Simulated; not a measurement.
Computed results, one entry a study.

**Lattice dynamics of GaSb (model cell, started as NiAs type)**

The structure is hexagonal, space group P6_3/mmc (No. 194). Conventional cell: a = 3.964 Å, b = 3.964 Å, c = 7.009 Å, α = 90.00°, β = 90.00°, γ = 120.00°. Ga has 6 Sb at 2.88 Å nearest. Nearest to Sb lie 6 Ga at 2.88 Å. Farther neighbours are not listed.

| Item | Value |
| --- | --- |
| method | DFT r2SCAN, scalar-relativistic, plane waves, PAW; PAW set soft_1 |
| program | unnamed code |
| settings of one run | cutoff 500 eV, 12×12×6 k-mesh, 2×2×1 q-mesh, Methfessel-Paxton occupations, smearing width 0.2 eV, PAW set soft 1 |
| cost | 2 runs, 27 min in all on 4 threads of Arm Neoverse V2, shared host (the runs of this entry) |
| notes | The structure was built from a prototype and need not be the compound’s stable phase. The program’s warnings: eigensolver not converged. The q mesh is too sparse to interpolate, so only the solved wavevectors are given. With no gap, or one that is small against the smearing, the frequencies hang on the k mesh and the smearing, most of all near Kohn anomalies. Spin-orbit coupling is left out, which can matter for the heavy elements here. A phonon run warned that its eigensolver left some bands unconverged in a pass. The starting cell was built on a prototype and not taken from a measurement, so the phase need not exist. These are harmonic frequencies at zero temperature: anharmonic shifts, linewidths and thermal expansion are left out. |
| space group (within 0.01 Å) | P6_3/mmc |
| volume per atom | 23.8 Å³ |
| electronic character | no gap on this mesh |
| highest optical mode at the zone centre (no LO-TO term) | 127 cm⁻¹ |
| lowest optical zone-centre mode | 76.5 cm⁻¹ |
| lowest mode on the q mesh (acoustic modes at Γ apart) | 31.6 cm⁻¹ |
| imaginary modes on the 2×2×1 q mesh | none |

The structure is a minimum as far as tested: no mode is imaginary at the 2 irreducible wavevectors of the 2×2×1 mesh, and the softest away from the acoustic zeros lies at 32 cm⁻¹. The optical modes at Γ span 76 to 127 cm⁻¹.

[Hosts, paths, dates, database ids (printed as entryN), source tags and the programs' standing remarks are cut or masked in the printed files.]
